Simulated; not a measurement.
**Scatterers in a linear Ag chain**

Aim: how strongly do single defects scatter electrons in this chain?

Program: an electronic-structure code. Level of theory: DFT PBE, plane waves, PAW; relaxation of a chain's period, in the first sound run; inputs show where later runs differ. Results are calculated unless marked as measured.

Report form: the programs' logs are mostly left out.

**1. The structure**

The cell holds 1 atom: 1 Ag. Its edges and angles: a = 7.500 Å, b = 7.500 Å, c = 2.697 Å, α = 90.0°, β = 90.0°, γ = 90.0°. Vacuum lies along a and b. The structure's axis is c.

**2. Relaxing the period**

Band widths follow the bond lengths, so the chain is relaxed first. The atoms and the third cell vector are free; the box across stays fixed as vacuum. Moments are seeded so that a magnetic state can form if it lies lower. A Fermi-Dirac smearing is set since the result may be a metal. The pressure printed is a third of the stress's trace over the whole box, vacuum included; only the stress along the axis is relaxed.

input.yaml reads:

```yaml
crystal:
  lattice:
    - [7.5, 0.0, 0.0]
    - [0.0, 7.5, 0.0]
    - [0.0, 0.0, 2.697]
  atoms:
    - { symbol: Ag, position: [0.5, 0.5, 0.0], spin: 0.5 }
magnetization:
  spin_polarized: true
kpoints:
  mp_grid: { grid: [1, 1, 30] }
scf:
  occupations: { method: fermi_dirac, width: 0.05 }
hamiltonian:
  xc: pbe
relax:
  cell: { fix: [a, b, alpha, beta, gamma] }
  max_steps: 60
```

Started as:

```console
dft run input.yaml --threads 4 --pin off --max-ram 8192MiB --backend cpu --events-out ev --progress --plain --runs-dir out
```

Elapsed: 8.3 s, on 4 threads of Intel Xeon Platinum 8259CL at 2.50GHz (Skylake/Cascade Lake), shared host; peak memory 0.45 GiB; 28 s of CPU time.

The steps of the relaxation:

```
step  energy less that of the first step (eV)  largest force component (eV/Å)  pressure (GPa)  volume (Å³)
   1                                   0.0000                          0.0000           -0.24       151.71
   2                                  -0.0027                          0.0000           -0.17       150.51
   3                                  -0.0036                          0.0000           -0.09       149.24
  4*                                  -0.0034                          0.0000           -0.08       149.24
```

Relaxation steps marked * repeat the geometry before them on a plane-wave basis chosen anew for their cell, so energy and pressure can jump there.

```
cell as run  before  after  change
      c (Å)   2.697  2.653  -1.6 %
```

The relaxed structure:

```xyz
1
Lattice="7.5000 0.0000 0.0000 0.0000 7.5000 0.0000 0.0000 0.0000 2.6531" Properties=species:S:1:pos:R:3
Ag    3.7500    3.7500    0.0000
```

Numbers from this step:

| Quantity | Value |
| --- | --- |
| energy at zero smearing | -7589.2177 eV |
| cell length along the wire | 2.653 Å |

The cell's length comes to 2.653 Å with no moment.

**3. The perfect wire**

This step: DFT PBE, plane waves, PAW; channels and complex bands of a perfect chain.

At the relaxed period the Bloch states of the perfect chain are found at each energy: those that move forward count the open channels, and those that decay describe how a disturbance dies away inside the wire itself. An energy step of 0.035 eV is under the 0.039 eV that the program asks for its thermal average at 300 K.

input.yaml reads:

```yaml
crystal:
  lattice:
    - [7.5, 0.0, 0.0]
    - [0.0, 7.5, 0.0]
    - [0.0, 0.0, 2.6531018937]
  atoms:
    - { symbol: Ag, position: [0.5, 0.5, 0.0] }
kpoints:
  mp_grid: { grid: [1, 1, 31] }
scf:
  occupations: { method: fermi_dirac, width: 0.05 }
hamiltonian:
  xc: pbe
output:
  transmission:
    e_range: [-2, 2]
    de: 0.035
    kmesh: [1, 1]
    reduced_basis: true
    leads: [[0, 0]]
```

The job ended after 13 s (4 threads; peak memory 0.52 GiB).

This step gave:

```yaml
energy_at_zero_smearing: -7589.2159 eV
channels_at_the_energy_nearest_the_fermi_level_one_spin: 1
conductance_of_the_lead_as_this_run_defines_it: 1.0000 G₀
band_gap: 0 eV
```

Open channels of the lead, one spin against energy, zero at the Fermi level:

energy (eV), open channels of the lead, one spin and a bar:
```
   -2.000       3.00 ##############################
   -1.790       1.00 ##########
   -1.615       0.00 
   -1.405       0.00 
   -1.195       0.00 
   -0.985       1.00 ##########
   -0.810       1.00 ##########
   -0.600       1.00 ##########
   -0.390       1.00 ##########
   -0.215       1.00 ##########
   -0.005       1.00 ##########
    0.205       1.00 ##########
    0.415       1.00 ##########
    0.590       1.00 ##########
    0.800       1.00 ##########
    1.010       1.00 ##########
    1.185       1.00 ##########
    1.395       1.00 ##########
    1.605       1.00 ##########
    1.815       1.00 ##########
```

The slowest values at each energy, most degenerate partners merged, listed up to 1.5 1/Å. Table of Im kz of the slowest decaying states by energy, zero at the Fermi level:

```
energy (eV)  decay 1 (Å⁻¹)  decay 2 (Å⁻¹)  decay 3 (Å⁻¹)  decay 4 (Å⁻¹)
    -2.0000          0.574          0.777          0.777           1.36
    -1.7550         0.0364          0.218          0.484          0.889
    -1.5100          0.245          0.310          0.375          0.972
    -1.2650          0.221          0.346          0.370           1.04
    -0.9850          0.418          0.433           1.10           1.10
    -0.7400          0.449          0.497           1.14           1.14
    -0.4950          0.472          0.552           1.18           1.18
    -0.2500          0.489          0.600           1.17           1.21
    -0.0050          0.501          0.642           1.14           1.23
     0.2400          0.507          0.680           1.11           1.21
     0.4850          0.510          0.714           1.08           1.19
     0.7650          0.507          0.748           1.04           1.16
     1.0100            0.5          0.774           1.01           1.14
     1.2550          0.489          0.798          0.977           1.12
     1.5000          0.473          0.819          0.941           1.10
     1.7450          0.452          0.838          0.904           1.07
```

By hand: the program gives 1.3774 × 10^14 S/m² over the cell's cross-section of 56.25 Å² = 5.625 × 10^-19 m², so one cell conducts 7.748 × 10^-5 S. Divided by G0 = 2e²/h = 7.748 × 10^-5 S this is 1.000 G0, a resistance of 12.9 kΩ.

At the computed energy nearest the Fermi level there are 1 channel a spin, and the thermal average gives 1.000 G₀.

**4. Relaxation of the scattering region, 13 atoms, spin none, defect Li placed at the side, bridge site**

This step: DFT PBE, plane waves, PAW; relaxation of a junction in a chain, ends held.

System of this step: linear Ag chain, Li placed at the side, bridge site. The cell holds 13 atoms: 12 Ag and 1 Li. Its edges and angles: a = 7.500 Å, b = 7.500 Å, c = 31.837 Å, α = 90.0°, β = 90.0°, γ = 90.0°. Regions: held atoms, 7 atoms (7 Ag); free atoms, 6 atoms (5 Ag and 1 Li). Vacuum lies along a and b. The structure's axis is c.

6 atoms at the defect are free to relax, while 7 stay where the perfect chain has them, so that the ends still repeat as a lead.

input.yaml reads:

```yaml
crystal:
  lattice:
    - [7.5, 0.0, 0.0]
    - [0.0, 7.5, 0.0]
    - [0.0, 0.0, 31.8372227238]
  atoms:
    - { symbol: Ag, position: [0.5, 0.5, 0.0] }
    - { symbol: Ag, position: [0.5, 0.5, 0.083333333] }
    - { symbol: Ag, position: [0.5, 0.5, 0.166666667] }
    - { symbol: Ag, position: [0.5, 0.5, 0.25] }
    - { symbol: Ag, position: [0.5, 0.5, 0.333333333] }
    - { symbol: Ag, position: [0.5, 0.5, 0.416666667] }
    - { symbol: Ag, position: [0.5, 0.5, 0.5] }
    - { symbol: Ag, position: [0.5, 0.5, 0.583333333] }
    - { symbol: Ag, position: [0.5, 0.5, 0.666666667] }
    - { symbol: Ag, position: [0.5, 0.5, 0.75] }
    - { symbol: Ag, position: [0.5, 0.5, 0.833333333] }
    - { symbol: Ag, position: [0.5, 0.5, 0.916666667] }
    - { symbol: Li, position: [0.5, 0.803870773, 0.542356081] }
kpoints:
  mp_grid: { grid: [1, 1, 2] }
scf:
  occupations: { method: fermi_dirac, width: 0.05 }
hamiltonian:
  xc: pbe
relax:
  constraints: [{ sites: [0, 1, 2, 3, 9, 10, 11] }]
  f_tol: 0.03
  max_steps: 40
```

It took 85 s on 4 threads; peak memory 2.4 GiB.

The steps of the relaxation:

```
step  energy less that of the first step (eV)  largest force component (eV/Å)
   1                                   0.0000                          0.1797
   2                                  -0.0250                          0.0818
   3                                  -0.0781                          0.0955
   4                                  -0.1222                          0.0975
   5                                  -0.1327                          0.0320
   6                                  -0.1348                          0.0096
   7                                  -0.1360                          0.0145
   8                                  -0.1366                          0.0116
   9                                  -0.1374                          0.0066
```

Forces are held to the 2 operations that the run works with; a distortion that breaks them can't arise in this run.

The atoms that moved most (Å):

```
atom     dx      dy      dz  length
Li13  0.000  -0.706   0.011   0.706
 Ag8  0.000  -0.581   0.055   0.583
 Ag7  0.000  -0.570  -0.061   0.573
 Ag5  0.000  -0.537   0.013   0.537
 Ag9  0.000   0.333  -0.055   0.338
 Ag6  0.000   0.146  -0.018   0.147
```

Numbers from this step:

* energy at zero smearing: -91276.1572 eV

The largest force component on a free atom ends at 0.007 eV/Å, under the limit of 0.03. Li ends nearest to Ag at 2.54 Å and Ag at 2.57 Å. 3 atoms of the wire itself, hydrogen apart, moved by over 0.45 Å, up to 0.58 Å.

**5. Transmission between the leads, 13 atoms, spin none, defect Li placed at the side, bridge site**

This step: DFT PBE, plane waves, PAW; transmission of a junction in a chain.

The cell is now read as a scatterer between two semi-infinite leads, named by two sites one period apart. The scattering states in its self-consistent potential are matched to the leads' states at each energy. One point across is taken, as for a wire in vacuum.

input.yaml reads:

```yaml
crystal:
  lattice:
    - [7.5, 0.0, 0.0]
    - [0.0, 7.5, 0.0]
    - [0.0, 0.0, 31.8372227238]
  atoms:
    - { symbol: Ag, position: [0.5, 0.5, 0.0] }
    - { symbol: Ag, position: [0.5, 0.5, 0.083333333] }
    - { symbol: Ag, position: [0.5, 0.5, 0.166666667] }
    - { symbol: Ag, position: [0.5, 0.5, 0.25] }
    - { symbol: Ag, position: [0.5, 0.4283858466, 0.3337302606] }
    - { symbol: Ag, position: [0.5, 0.5194853022, 0.4161149357] }
    - { symbol: Ag, position: [0.5, 0.4240197816, 0.4980792597] }
    - { symbol: Ag, position: [0.5, 0.422593227, 0.5850758286] }
    - { symbol: Ag, position: [0.5, 0.544437299, 0.6649379299] }
    - { symbol: Ag, position: [0.5, 0.5, 0.75] }
    - { symbol: Ag, position: [0.5, 0.5, 0.833333333] }
    - { symbol: Ag, position: [0.5, 0.5, 0.916666667] }
    - { symbol: Li, position: [0.5, 0.7097032759, 0.5426874062] }
kpoints:
  mp_grid: { grid: [1, 1, 4] }
scf:
  occupations: { method: fermi_dirac, width: 0.05 }
hamiltonian:
  xc: pbe
output:
  transmission:
    e_range: [-2, 2]
    de: 0.035
    kmesh: [1, 1]
    reduced_basis: true
    leads: [[11, 0]]
  dos: { projected: true, e_range: [-4, 3] }
  write_potential: true
  write_density: true
  volumetric_format: npy
  elf: true
```

Run time: 73 s. Hardware: 4 threads; peak memory 2.9 GiB; 4.3 min of CPU time.

Numbers from this step:

```yaml
energy_at_zero_smearing: -91276.1182 eV
transmission_at_the_energy_nearest_the_fermi_level_one_spin: 0.9963
step_of_the_lead_s_hamiltonian: 14.5 meV
conductance_of_the_junction: 0.9964 G₀
```

The transmission, one spin by energy, zero at the Fermi level:

energy (eV), transmission, one spin and a bar:
```
    -2.00      0.177 #####
    -1.90      0.000 
    -1.79      0.000 
    -1.69      0.000 
    -1.58      0.000 
    -1.48      0.000 
    -1.37      0.000 
    -1.23      0.000 
    -1.12      0.000 
    -1.02      0.901 ###########################
    -0.92      0.967 #############################
    -0.81      0.983 ##############################
    -0.70      0.989 ##############################
    -0.60      0.992 ##############################
    -0.49      0.993 ##############################
    -0.39      0.994 ##############################
    -0.28      0.995 ##############################
    -0.18      0.995 ##############################
    -0.07      0.996 ##############################
    -0.01      0.996 ##############################
     0.07      0.997 ##############################
     0.17      0.998 ##############################
     0.28      0.998 ##############################
     0.38      0.999 ##############################
     0.45      0.999 ##############################
     0.48      0.999 ##############################
     0.59      0.999 ##############################
     0.69      0.998 ##############################
     0.80      0.997 ##############################
     0.91      0.995 ##############################
     1.01      0.994 ##############################
     1.11      0.992 ##############################
     1.22      0.990 ##############################
     1.36      0.987 ##############################
     1.47      0.984 ##############################
     1.57      0.979 #############################
     1.68      0.969 #############################
     1.78      0.947 ############################
     1.89      0.863 ##########################
     1.99      0.206 ######
```

Table of open channels of the lead, one spin by energy, zero at the Fermi level:

energy (eV), open channels of the lead, one spin and a bar:
```
   -2.000       3.00 ##############################
   -1.895       1.00 ##########
   -1.790       1.00 ##########
   -1.685       0.00 
   -1.615       0.00 
   -1.510       0.00 
   -1.405       0.00 
   -1.300       0.00 
   -1.195       0.00 
   -1.090       1.00 ##########
   -0.985       1.00 ##########
   -0.915       1.00 ##########
   -0.810       1.00 ##########
   -0.705       1.00 ##########
   -0.600       1.00 ##########
   -0.495       1.00 ##########
   -0.390       1.00 ##########
   -0.285       1.00 ##########
   -0.215       1.00 ##########
   -0.110       1.00 ##########
   -0.005       1.00 ##########
    0.100       1.00 ##########
    0.205       1.00 ##########
    0.310       1.00 ##########
    0.415       1.00 ##########
    0.485       1.00 ##########
    0.590       1.00 ##########
    0.695       1.00 ##########
    0.800       1.00 ##########
    0.905       1.00 ##########
    1.010       1.00 ##########
    1.115       1.00 ##########
    1.185       1.00 ##########
    1.290       1.00 ##########
    1.395       1.00 ##########
    1.500       1.00 ##########
    1.605       1.00 ##########
    1.710       1.00 ##########
    1.815       1.00 ##########
    1.885       1.00 ##########
```

Projected DOS an atom over height of the atomic layer and energy from the Fermi level. Layers: Ag Ag Ag Ag Ag Ag Ag Li Ag Ag Ag Ag Ag (hydrogen named only where alone); broadened by a Gaussian of 0.15 eV, since few k-points sample the long cell.

Ten even steps from '0' (0.0 states/eV) to '9' (11.8 states/eV), each cell a mean:
```
0000000000000
0000000000000
0000000000000
0000000000000
0000000000000
0000000000000
0000000000000
0000000000000
0000000000000
0000000000010
0000010000000
0000000000000
0000000000000
2221000010122
2223211011232
5444421002544
8887751015878
5546691019555
2222352025222
2222327052222
2221128082122
1000114061000
```
Columns: height of the atomic layer (Å) from 0 to 29.2 (not evenly spaced); rows upwards: energy from the Fermi level (eV) from -3.98 to 1.47.

ELF in the cb plane at fractional x = 0.500, with atoms of Ag and Li within 0.2 Å of it. It is the smooth field of the valence electrons, not physical close to the nuclei.

Values in units of 1e-1, 11 rows by 16 columns, each cell a mean:
```
0.2 0.2 0.3 0.1 0.4 0.3 0.5 1.2 0.1 0.2 1.0 0.4 0.5 0.4 0.3 0.5
0.5 0.4 0.5 0.4 0.8 0.8 1.2 2.6 0.3 0.2 2.7 1.1 1.1 0.8 0.7 0.9
1.0 0.9 1.1 0.9 1.4 1.4 2.0 2.9 6.1 3.5 3.4 1.7 1.7 1.3 1.3 1.6
1.6 1.6 1.8 1.4 2.4 2.1 2.3 3.6 4.3 2.9 3.8 2.0 3.3 2.2 1.7 2.3
2.4 2.2 2.5 1.9 5.5 3.9 2.1 3.2 2.5 2.8 2.9 2.2 6.4 4.2 2.4 5.3
2.9 4.0 5.5 2.1 6.3 4.4 2.8 5.8 2.9 3.8 5.4 2.2 5.6 3.8 3.0 7.2
2.1 4.4 6.3 2.0 3.2 2.6 3.2 7.0 2.8 4.3 6.6 2.2 2.6 2.1 2.1 4.2
1.6 2.4 3.2 1.6 1.9 1.9 1.9 3.5 2.1 2.5 3.3 1.6 1.8 1.5 1.5 1.9
1.1 1.4 1.6 1.1 1.3 1.2 1.1 1.5 1.6 1.5 1.4 1.0 1.0 0.8 0.9 1.2
0.5 0.8 0.9 0.6 0.5 0.5 0.6 0.9 0.9 0.9 0.8 0.5 0.4 0.3 0.4 0.7
0.2 0.4 0.4 0.2 0.3 0.2 0.3 0.6 0.4 0.4 0.4 0.2 0.3 0.2 0.2 0.4
```
Columns run along c (16.0 Å, from fractional 0.27 to 0.77 of the cell), rows up along b (7.5 Å). Atoms in or near the plane, at fractional coordinates: Ag at (0.33, 0.43), Ag at (0.42, 0.52), Ag at (0.50, 0.42), Ag at (0.59, 0.42), Ag at (0.66, 0.54), Ag at (0.75, 0.50), Li at (0.54, 0.71).

Valence density in the cb plane at fractional x = 0.500, with atoms of Ag and Li within 0.2 Å of it. It is the smooth field of the valence electrons, not physical close to the nuclei.

Values in e/Å³, 11 rows by 16 columns, each cell a mean:
```
 0  0  0  0  0  0  0  0  0  0  0  0  0  0  0  0
 0  0  0  0  0  0  0  0  0  0  0  0  0  0  0  0
 0  0  0  0  0  0  0  0  2  1  0  0  0  0  0  0
 0  0  0  0  0  0  0  0  2  1  0  0  1  0  0  0
 1  0  0  0  7  3  0  0  0  0  0  0 10  4  1  6
 2  3  7  0 10  5  1  8  1  3  7  0  7  3  2 14
 0  5 10  0  1  1  2 13  1  4 11  0  0  0  0  3
 0  1  1  0  0  0  0  2  0  1  1  0  0  0  0  0
 0  0  0  0  0  0  0  0  0  0  0  0  0  0  0  0
 0  0  0  0  0  0  0  0  0  0  0  0  0  0  0  0
 0  0  0  0  0  0  0  0  0  0  0  0  0  0  0  0
```
Columns run along c (16.0 Å, from fractional 0.27 to 0.77 of the cell), rows up along b (7.5 Å). Atoms in or near the plane, at fractional coordinates: Ag at (0.33, 0.43), Ag at (0.42, 0.52), Ag at (0.50, 0.42), Ag at (0.59, 0.42), Ag at (0.66, 0.54), Ag at (0.75, 0.50), Li at (0.54, 0.71).

Electrostatic potential energy in the cb plane at fractional x = 0.500, with atoms of Ag and Li within 0.2 Å of it. With pseudopotentials it is smooth inside the atoms' cores, unlike the true potential.

Ten even steps from '0' (-40 eV) to '9' (3 eV), each cell a mean:
```
99999999999999999999999999999999999999999999
99999999999999999999998888999999999999999999
99999999999999999999988888899999999999999999
99999999999999999999988767889999999999999999
99999999999999999999986324789999999999999999
99999999999999999999985102689999998899999999
99999999999877899999987324789999875568999888
79999999998533479999988767889999731126898645
48998778997200158987778888877888610014885201
27874224786100048863236888522478620015873000
37851001587310258730003786200158842247884100
68851001588744588720003785100048987679986423
89973113799988899841015887300268999999998777
99987557899999999975457998644689999999999999
99999889999999999998889999888899999999999999
99999999999999999999999999999999999999999999
99999999999999999999999999999999999999999999
99999999999999999999999999999999999999999999
99999999999999999999999999999999999999999999
99999999999999999999999999999999999999999999
```
Columns run along c (16.0 Å, from fractional 0.27 to 0.77 of the cell; values clipped at the 3rd and 97th percentile), rows up along b (7.5 Å). Atoms in or near the plane, at fractional coordinates: Ag at (0.33, 0.43), Ag at (0.42, 0.52), Ag at (0.50, 0.42), Ag at (0.59, 0.42), Ag at (0.66, 0.54), Ag at (0.75, 0.50), Li at (0.54, 0.71).

By hand: the program gives 1.3725 × 10^14 S/m² over the cell's cross-section of 56.25 Å² = 5.625 × 10^-19 m², so one cell conducts 7.720 × 10^-5 S. Divided by G0 = 2e²/h = 7.748 × 10^-5 S this is 0.996 G0, a resistance of 13.0 kΩ.

The conductance is 0.996 G₀, with 1 channel a spin open in the lead. The lead's Hamiltonian steps by 14.5 meV, which the program lets pass, though it counts in the error estimate.

(Continued in part 2 of 3.)

[Logs are printed without paths, hosts, clocks, repeated set-up lines and the standing remarks that a program may print on its own settings, such as how far it seeks lower states.]

[Hosts, paths, dates, database ids (printed as entryN), source tags and the programs' standing remarks are cut or masked in the printed files.]
